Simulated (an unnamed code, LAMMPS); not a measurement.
# Molecular dynamics of a frame of liquid (K,Li)I from 1300 K, run at 400 K (72 atoms), part 2 of 2

Aim: follow a frame of liquid (K,Li)I from 1300 K, run at 400 K (72 atoms) for a short time with forces from DFT, then look at structure and electrons in the last frame.

unnamed code; Kohn-Sham DFT, PBE, PAW (set soft_2, large core), plane waves.

The cell: 21 K, 15 Li and 36 I. The network of bonds at the start is that of the classical potential that made the cell. The cell was made at 1300 K but the dynamics is set to 400 K: the trajectory isn't one at 1300 K. The ion parameters were fitted for water, not for melts. Sampling is at Γ alone, for a cell whose shortest periodic width is 16 Å.

So far. Step 3 (Dynamics started at 400 K): Over the second half of 79 fs the temperature averages 591 K with swings of 21 K r.m.s. The conserved energy stays within 0.0061 meV/atom, peak to peak. From first frame to last Li has the largest mean square displacement, 0.74 Å² at the end; the farthest move is 1.85 Å. The mean temperature of 591 K lies well off the 400 K of the input, so the thermostat hasn't yet brought the run to equilibrium. The run spans 0.08 ps, too short for its means to be equilibrium values.

## (4) Local order late in the run

The g(r) is a mean over the second half.

Density 2.42 g/cm³, 52.33 Å³ an atom.

Mean of 15 frames. g(r), total and by pair (bins of 0.2 Å):

```csv
r (Å),total,I-I,I-K,I-Li,K-K,K-Li,Li-Li
2.40,0.07,0.00,0.00,0.33,0.00,0.00,0.00
2.60,1.14,0.00,0.00,5.48,0.00,0.00,0.00
2.80,1.45,0.00,0.00,6.95,0.00,0.00,0.00
3.00,0.76,0.00,0.04,3.13,0.00,0.00,2.18
3.20,0.91,0.00,1.94,1.30,0.00,0.28,0.95
3.40,1.36,0.00,3.95,0.78,0.00,0.08,0.99
3.60,1.00,0.00,2.87,0.21,0.00,0.55,1.17
3.80,0.83,0.12,2.21,0.26,0.00,0.28,1.38
4.00,0.84,0.46,1.72,0.10,0.52,1.06,0.66
4.20,0.88,1.41,0.62,0.17,0.64,1.72,1.08
4.40,1.14,2.31,1.12,0.51,0.26,0.91,0.10
4.60,1.44,2.41,1.13,0.87,0.74,1.77,1.02
4.80,1.13,1.39,0.78,0.53,2.23,1.86,0.65
5.00,1.04,1.89,0.52,0.73,0.87,1.47,0.36
5.20,0.99,1.06,0.54,0.83,1.00,2.31,0.66
5.40,0.91,1.08,0.39,0.76,1.09,1.78,1.31
5.60,1.10,1.23,0.88,0.71,1.39,1.45,2.17
5.80,1.06,1.25,0.70,0.75,2.19,1.56,0.43
6.00,0.84,0.81,0.54,0.76,1.68,1.33,0.39
6.20,0.70,0.59,0.48,0.99,0.64,0.99,0.66
6.40,0.88,0.91,0.59,1.18,1.17,0.95,0.63
6.60,0.97,0.82,0.88,1.30,1.38,0.82,0.39
6.80,1.16,0.97,1.49,1.52,0.80,0.43,1.02
7.00,1.05,1.02,1.12,1.15,1.60,0.57,0.58
7.20,1.18,0.89,1.61,1.19,1.27,0.71,0.98
7.40,0.96,0.69,1.20,1.06,0.84,0.75,1.12
7.60,1.01,0.63,1.46,1.21,0.47,0.68,1.18
```

## (5) Single point at the last frame

The last frame is solved again with fuller output, to read the electronic structure of a thermally displaced geometry.

input.yaml

```yaml
crystal:
  lattice:
    - [15.5611, 0.0, 0.0]
    - [0.0, 15.5611, 0.0]
    - [0.0, 0.0, 15.5611]
  atoms:
    - { symbol: K, position: [0.85056, 0.88326, 0.61201] }
    - { symbol: K, position: [0.90213, 0.32292, 0.10404] }
    - { symbol: K, position: [0.98464, 0.01342, 0.85875] }
    - { symbol: K, position: [0.15209, 0.77194, 0.89059] }
    - { symbol: K, position: [0.36943, 0.60728, 0.00958] }
    - { symbol: K, position: [0.30002, 0.35714, 0.68582] }
    - { symbol: K, position: [0.64275, 0.76406, 0.81874] }
    - { symbol: K, position: [0.98189, 0.47276, 0.80328] }
    - { symbol: K, position: [0.37114, 0.01581, 0.80899] }
    - { symbol: K, position: [0.179, 0.21598, 0.27467] }
    - { symbol: K, position: [0.22549, 0.32681, 0.92898] }
    - { symbol: K, position: [0.82592, 0.7351, 0.04783] }
    - { symbol: K, position: [0.92367, 0.28748, 0.49229] }
    - { symbol: K, position: [0.53287, 0.37312, 0.06725] }
    - { symbol: K, position: [0.36571, 0.74839, 0.49276] }
    - { symbol: K, position: [0.64531, 0.229, 0.81495] }
    - { symbol: K, position: [0.14235, 0.94784, 0.46963] }
    - { symbol: K, position: [0.64505, 0.61757, 0.44694] }
    - { symbol: K, position: [0.31733, 0.47483, 0.35566] }
    - { symbol: K, position: [0.40956, 0.10806, 0.17695] }
    - { symbol: K, position: [0.77276, 0.04205, 0.26448] }
    - { symbol: Li, position: [0.47718, 0.91387, 0.45654] }
    - { symbol: Li, position: [0.42058, 0.08236, 0.52596] }
    - { symbol: Li, position: [0.30172, 0.82649, 0.16929] }
    - { symbol: Li, position: [0.66928, 0.36238, 0.31486] }
    - { symbol: Li, position: [0.10891, 0.20155, 0.61316] }
    - { symbol: Li, position: [0.1054, 0.56416, 0.14598] }
    - { symbol: Li, position: [0.49937, 0.81683, 0.03615] }
    - { symbol: Li, position: [0.18819, 0.95398, 0.09143] }
    - { symbol: Li, position: [0.80091, 0.47928, 0.62439] }
    - { symbol: Li, position: [0.9273, 0.66041, 0.38188] }
    - { symbol: Li, position: [0.38637, 0.56052, 0.73873] }
    - { symbol: Li, position: [0.66131, 0.02298, 0.00475] }
    - { symbol: Li, position: [0.59137, 0.74463, 0.18752] }
    - { symbol: Li, position: [0.56662, 0.24307, 0.50111] }
    - { symbol: Li, position: [0.09163, 0.68919, 0.60276] }
    - { symbol: I, position: [0.79949, 0.76091, 0.38297] }
    - { symbol: I, position: [0.66068, 0.50289, 0.20332] }
    - { symbol: I, position: [0.32613, 0.40786, 0.11314] }
    - { symbol: I, position: [0.09459, 0.86536, 0.67334] }
    - { symbol: I, position: [0.23138, 0.60359, 0.80743] }
    - { symbol: I, position: [0.53416, 0.16281, 0.01266] }
    - { symbol: I, position: [0.4775, 0.33764, 0.3799] }
    - { symbol: I, position: [0.82446, 0.10007, 0.03558] }
    - { symbol: I, position: [0.85968, 0.72716, 0.80608] }
    - { symbol: I, position: [0.52213, 0.17671, 0.64551] }
    - { symbol: I, position: [0.71962, 0.37963, 0.5188] }
    - { symbol: I, position: [0.23522, 0.1795, 0.7863] }
    - { symbol: I, position: [0.39862, 0.53469, 0.57189] }
    - { symbol: I, position: [0.98145, 0.66745, 0.20714] }
    - { symbol: I, position: [0.76778, 0.43343, 0.77819] }
    - { symbol: I, position: [0.25661, 0.15258, 0.47794] }
    - { symbol: I, position: [0.95622, 0.07751, 0.57104] }
    - { symbol: I, position: [0.18489, 0.123, 0.06531] }
    - { symbol: I, position: [0.79903, 0.25368, 0.29672] }
    - { symbol: I, position: [0.23795, 0.6773, 0.15084] }
    - { symbol: I, position: [0.05323, 0.45536, 0.00826] }
    - { symbol: I, position: [0.33705, 0.93441, 0.57325] }
    - { symbol: I, position: [0.25881, 0.96411, 0.26066] }
    - { symbol: I, position: [0.55907, 0.06977, 0.38914] }
    - { symbol: I, position: [0.33897, 0.89244, 0.01508] }
    - { symbol: I, position: [0.15801, 0.69674, 0.44632] }
    - { symbol: I, position: [0.04964, 0.33744, 0.67484] }
    - { symbol: I, position: [0.61252, 0.92081, 0.1358] }
    - { symbol: I, position: [0.58335, 0.66256, 0.01394] }
    - { symbol: I, position: [0.46013, 0.44219, 0.85499] }
    - { symbol: I, position: [0.04736, 0.86955, 0.03489] }
    - { symbol: I, position: [0.509, 0.77539, 0.33151] }
    - { symbol: I, position: [0.05795, 0.35962, 0.3452] }
    - { symbol: I, position: [0.65553, 0.98206, 0.82185] }
    - { symbol: I, position: [0.9287, 0.57828, 0.55845] }
    - { symbol: I, position: [0.54234, 0.77339, 0.61508] }
kpoints:
  mp_grid: { grid: [1, 1, 1] }
hamiltonian:
  xc: pbe
  pseudopotentials: { kind: paw, core: large }
scf:
  occupations: { method: fixed }
output:
  forces: true
  stress: true
  populations: true
  dos:
    method: { smearing: { sigma: 0.1 } }
    de: 0.1
    projected: { site_lists: { I: [I], K: [K], Li: [Li] } }
  eigenvalues: true
  write_density: true
  write_potential: true
  volumetric_format: npy
```

On the command line:

```
$ dft run input.yaml --threads 4 --pin off --max-ram 8192MiB --backend cpu --events-out ev --progress --plain --runs-dir out
```

Numbers of over 12 decimals in the logs are rounded to 6 here.

The log of the run:

```text
[...]
Crystal: 72 atoms, lattice volume = 3768.087 Å³
Basis set: ecut = 420 eV, 73525 PW (Γ), exchange–correlation on 216×216×216 points (8 copies of the dense FFT grid, shifted against one another)
Bands: 315, of which v1, the nominal top of the filled ones, is band 243 counted from 1 (242 counted from 0)
Symmetry: 1 space group operations
[...]
k-points: 1
[...]
SCF iter   1: F=—  HF=-221505.612948 eV  |F-HF|=—  |Δ(HF+E_count)|=         —  Δρ=2.34e-2  dr2=4.19e1  ethr=3.10e-3  ⟨swp⟩=7.0  Hψ=1144  notcnv=0  defer=67
[...]
SCF iter  10: F=-221488.393566 eV  HF=-221488.393566 eV  |F-HF|=2.82e-9  |Δ(HF+E_count)|=   1.98e-7  Δρ=6.12e-7  dr2=3.52e-8  ethr=2.06e-11  ⟨swp⟩=32.0  Hψ=4104  notcnv=0
SCF 1 converged in 10 iterations: F = -221488.393566 eV  dr2 = 3.52e-8
[...]
WARN: The input density's exchange-correlation potential varies sharply where the density is thin. Do not read a vacuum level from v_tot or v_xc, or from such a field of the output density. On a cell that repeats whose density bears no net charge and no dipole along the vacuum's axis use v_es (v_loc + v_h of the components); [...]
SCF converged after 10 iterations
Free energy (F): -221488.393566 eV
[...]
Internal energy: -221488.393566 eV  (E = F + TS)
E sigma→0 (E₀):  -221488.393566 eV
Fermi energy:    0.105842 eV
[...]
--- Forces (eV/Å), atoms counted from 1 ---
  atom   1  K      0.02638083    -0.24924190     0.03775846
  atom   2  K     -0.04574405    -0.09154942     0.22760234
  atom   3  K     -0.01199011    -0.06987907     0.15671053
  atom   4  K     -0.09966464     0.11326898    -0.19578682
  atom   5  K      0.01576803    -0.50460635    -0.35982162
  atom   6  K      0.18881134     0.05842648    -0.31034893
  atom   7  K      0.09317962    -0.07305306    -0.32897418
  atom   8  K     -0.31602463     0.62081766     0.22924086
  atom   9  K      0.24811295     0.05675836    -0.13844672
  atom  10  K      0.22493978    -0.30664959    -0.16875336
  atom  11  K      0.01828538     0.20269856     0.55486020
  atom  12  K      0.32148531    -0.06134387    -0.04640039
  atom  13  K     -0.22225316     0.06785005    -0.04770256
  atom  14  K      0.07444970     0.17189345     0.02838280
[...]
atom  71  I      0.15574735     0.17724922    -0.01417181
  atom  72  I      0.32617149    -0.00077416    -0.01516526
  max |Σ_I F_I| component: 4.14e-5 eV/Å
--- Stress (GPa, compression-positive) ---
       -0.269740      -0.225610      -0.135924
       -0.225610      -0.099574       0.050814
       -0.135924       0.050814      -0.400493
  P = ⅓ Tr σ = -0.2566 GPa (-2.566 kbar)
--- Band table (eV) ---
[...]
--- Löwdin populations: 72 sites ---
  site symbol       q [e]
     0      K      8.2363
     1      K      8.2264
     2      K      8.2286
[...]
71      I      7.6838
  spilling = 0.004678 (of n_electrons = 486.000000)
```

The job ended after 63 s (4 threads of Intel Xeon Platinum 8559C (Emerald Rapids), shared host; peak memory 3.7 GiB; 2.3 min of CPU time).

The program notes that the exchange-correlation potential is rough where the density is thin.

The run gave:

```
free energy                                      : -221488.3936 eV
free energy per atom                             : -3076.2277 eV/atom
SCF cycles                                       : 10
pressure                                         : -0.2566 GPa
r.m.s. force component                           : 0.2241 eV/Å
longest force                                    : 0.8021 eV/Å
Fermi energy                                     : 0.1058 eV
gap (highest filled to lowest empty level) : 2.791 eV
spilling of the projection                       : 0.004678
```

Length of the force by element:

| element | coordination | atoms | mean length of the force (eV/Å) | spread | least | most |
| --- | --- | --- | --- | --- | --- | --- |
| I | all | 36 | 0.355 | 0.151 | 0.0497 | 0.657 |
| K | all | 21 | 0.316 | 0.204 | 0.04 | 0.798 |
| Li | all | 15 | 0.377 | 0.161 | 0.144 | 0.802 |

Löwdin charges by element (they lack the spilled electrons, 0.032 e an atom on average):

```
element  coordination  atoms  mean charge (e)  spread   least    most
      I           all     36           -0.636  0.0349  -0.694  -0.551
      K           all     21            0.742  0.0209   0.707   0.775
     Li           all     15            0.640  0.0163   0.606   0.662
```

States in the cell by windows of 1 eV, zero at the Fermi level; the larger projections on atomic orbitals stand beside the total:

```
from (eV)  to (eV)  total   I p   K s  Li s
      -10       -9    0.1   0.0   0.0   0.0
       -9       -4    0.0   0.0   0.0   0.0
       -4       -3    1.9   1.6   0.0   0.2
       -3       -2   20.7  18.7   0.5   1.2
       -2       -1   92.4  86.7   2.4   1.9
       -1        0   99.9  97.3   1.0   0.3
        0        1    1.1   1.1   0.0   0.0
        1        2    0.0   0.0   0.0   0.0
        2        3    2.0   0.1   1.1   0.5
        3        4   14.0   1.2   6.7   2.0
        4        5   52.9   2.6  14.9   6.8
```

With fixed occupations the program's Fermi level is the highest filled level; weight inside the gap is the broadening of levels at its edges.

Between -26 and -10 eV lie 198 more states.

The stored curve holds about 414 of the 486 electrons; the rest, give or take the few that broadening carries across the Fermi level, lie in deeper levels below its range.

The levels nearest the highest filled one (over half full), pooled over k-points and spins:

```
level less the highest filled one (eV)  occupation
                                -0.156           2
                                -0.146           2
                                -0.111           2
                               -0.0651           2
                               -0.0287           2
                                     0           2
                                  2.79           0
                                  3.26           0
                                  3.53           0
                                  3.68           0
                                  3.78           0
                                  3.89           0
```

Electrostatic potential energy in the ab plane at fractional z = 0.005, with atoms of K and Li and I within 0.2 Å of it. With pseudopotentials it is smooth inside the atoms' cores, unlike the true potential.

Ten even steps from '0' (-51 eV) to '9' (6 eV), each cell a mean:
```
99999999999999888999999999998789999999999999
87679999999973112699999999999999999999999999
30005899999850010289999999999999999999999998
30005899999984113789877889999999999999999998
87789999999999999999865789999999999888999999
99999999999999999999988899999999998656789999
99999999999999999999999864468999987545789999
99999999999999988889998401005899998878899999
99999999999998632368998500005899999999999999
99999999999998510148999875579999999999999999
99999999999999865689999999999999999999999999
85457999999999999999999999999999999999999999
20101799999999999999999999999999999999999998
30101799999999999999999999999999999999999998
87668999999999999999998788999999999999999999
99999999998999999999998888999999999999999999
99999999988999999999999999999999999999999999
99999999999999999999999999999999999999999999
99999999999999999999986457999999999999999999
99999999999999999999830100699999999999999999
99999987578999999999840001699999997323699999
99999987679999999999997568999999983000289999
99999999999999999999999999986578997434799999
99999999999999999999999999974358999999999999
```
Columns run along a (15.6 Å; values clipped at the 3rd and 97th percentile), rows up along b (15.6 Å). Atoms in or near the plane, at fractional coordinates: K at (0.37, 0.61), Li at (0.66, 0.02), I at (0.53, 0.16), I at (0.05, 0.46), I at (0.34, 0.89), I at (0.58, 0.66).

Valence density in the ab plane at fractional z = 0.005, with atoms of K and Li and I within 0.2 Å of it. It is the smooth field of the valence electrons, not physical close to the nuclei.

Values in e/Å³, 13 rows by 16 columns, each cell a mean:
```
0.2 0.2 0.0 0.0 0.2 0.4 0.3 0.0 0.0 0.0 0.1 0.0 0.0 0.0 0.0 0.1
0.6 0.6 0.1 0.1 0.4 0.4 0.5 0.1 0.0 0.0 0.0 0.0 0.0 0.0 0.0 0.2
0.4 0.3 0.1 0.0 0.1 0.3 0.1 0.2 0.3 0.0 0.0 0.0 0.1 0.2 0.0 0.1
0.0 0.0 0.0 0.0 0.0 0.0 0.0 0.0 0.3 0.4 0.2 0.0 0.4 1.1 0.1 0.0
0.0 0.0 0.0 0.0 0.1 1.3 1.4 0.1 0.5 0.4 0.4 0.0 0.0 0.1 0.0 0.0
0.1 0.1 0.0 0.0 0.1 1.4 1.5 0.1 0.1 0.2 0.1 0.0 0.0 0.0 0.0 0.0
0.5 0.5 0.1 0.0 0.0 0.0 0.0 0.0 0.0 0.0 0.0 0.0 0.0 0.0 0.0 0.2
0.5 0.5 0.1 0.0 0.1 0.1 0.0 0.0 0.2 0.1 0.0 0.0 0.0 0.0 0.0 0.2
0.1 0.1 0.0 0.1 0.1 0.0 0.0 0.0 0.2 0.1 0.0 0.0 0.0 0.0 0.0 0.0
0.0 0.0 0.0 0.0 0.0 0.0 0.0 0.1 0.2 0.1 0.0 0.0 0.0 0.0 0.0 0.0
0.0 0.0 0.2 0.2 0.1 0.0 0.0 0.4 0.5 0.5 0.1 0.0 0.1 0.2 0.1 0.0
0.0 0.1 0.4 0.4 0.1 0.0 0.0 0.2 0.5 0.4 0.1 0.1 0.5 0.6 0.3 0.0
0.0 0.0 0.1 0.1 0.0 0.0 0.0 0.0 0.0 0.1 2.4 0.3 0.3 0.4 0.1 0.0
```
Columns run along a (15.6 Å), rows up along b (15.6 Å). Atoms in or near the plane, at fractional coordinates: K at (0.37, 0.61), Li at (0.66, 0.02), I at (0.53, 0.16), I at (0.05, 0.46), I at (0.34, 0.89), I at (0.58, 0.66).

Mean Löwdin charges: I -0.64, K +0.74, Li +0.64 e (they miss 0.47 % of the electrons, so they add up to more than the cell's charge). The largest share in the top eV of filled states is I p (98 % of the projected weight), and in the lowest eV of empty states K s (60 % of the projected weight).

A closer look about Li26, which bears the longest force: 16 atoms, nearest first, numbered in the order of the input, with positions taken from that point.

| atom | x | y | z | distance (Å) | Löwdin charge (e) | Fx | Fy | Fz (eV/Å) |
| --- | --- | --- | --- | --- | --- | --- | --- | --- |
| Li26 | 0.00 | 0.00 | 0.00 | 0.00 | 0.64 | 0.32 | -0.72 | -0.16 |
| I63 | -0.92 | 2.11 | 0.96 | 2.50 | -0.65 | 0.20 | -0.01 | -0.25 |
| I53 | -2.38 | -1.93 | -0.66 | 3.13 | -0.67 | 0.21 | 0.13 | 0.00 |
| I52 | 2.30 | -0.76 | -2.10 | 3.21 | -0.62 | -0.26 | 0.35 | 0.12 |
| I48 | 1.97 | -0.34 | 2.69 | 3.35 | -0.66 | -0.15 | -0.39 | -0.34 |
| K13 | -2.88 | 1.34 | -1.88 | 3.69 | 0.72 | -0.22 | 0.07 | -0.05 |
| K6 | 2.97 | 2.42 | 1.13 | 4.00 | 0.74 | 0.19 | 0.06 | -0.31 |
| K17 | 0.52 | -3.95 | -2.23 | 4.57 | 0.73 | -0.04 | -0.01 | 0.00 |
| I69 | -0.79 | 2.46 | -4.17 | 4.91 | -0.69 | 0.07 | 0.40 | -0.14 |
| K3 | -1.93 | -2.93 | 3.82 | 5.19 | 0.77 | -0.01 | -0.07 | 0.16 |
| I40 | -0.22 | -5.23 | 0.94 | 5.32 | -0.65 | -0.17 | -0.33 | 0.28 |
| Li23 | 4.85 | -1.85 | -1.36 | 5.37 | 0.62 | -0.08 | 0.33 | -0.01 |
| K10 | 1.09 | 0.22 | -5.27 | 5.38 | 0.74 | 0.22 | -0.31 | -0.17 |
| I58 | 3.55 | -4.16 | -0.62 | 5.50 | -0.58 | 0.40 | 0.29 | 0.08 |
| K8 | -1.98 | 4.22 | 2.96 | 5.52 | 0.73 | -0.32 | 0.62 | 0.23 |
| K11 | 1.81 | 1.95 | 4.91 | 5.59 | 0.72 | 0.02 | 0.20 | 0.55 |

## (6) Outcome

```
mean temperature, second half                                : 590.8 K
temperature swing, second half                               : 21.33 K
mean pressure, second half                                   : -0.0978 GPa
slope of the conserved energy against time, by least squares : -0.0766 meV/atom/ps
free energy per atom                                         : -3076.2277 eV/atom
pressure                                                     : -0.2566 GPa
r.m.s. force component                                       : 0.2241 eV/Å
gap (highest filled to lowest empty level)             : 2.791 eV
wall time of the 2 DFT runs                                  : 23 min
```

**Reading.** Over the second half of 79 fs the temperature averages 591 K with swings of 21 K r.m.s. The conserved energy stays within 0.0061 meV/atom, peak to peak. The mean temperature of 591 K lies well off the 400 K of the input, so the thermostat hasn't yet brought the run to equilibrium. The run spans 0.08 ps, too short for its means to be equilibrium values. Between filled and empty levels lie 2.79 eV (at Γ alone); a semilocal functional tends to put such gaps too low. In a disordered cell it changes from sample to sample and from frame to frame.

Caveats: The pressure of a single frame lacks the kinetic term, about 0.16 GPa here.

[Logs are printed without paths, hosts, clocks, repeated set-up lines and the standing remarks that a program may print on its own settings, such as how far it seeks lower states.]

[Hosts, paths, dates, database ids (printed as entryN), source tags and the programs' standing remarks are cut or masked in the printed files.]
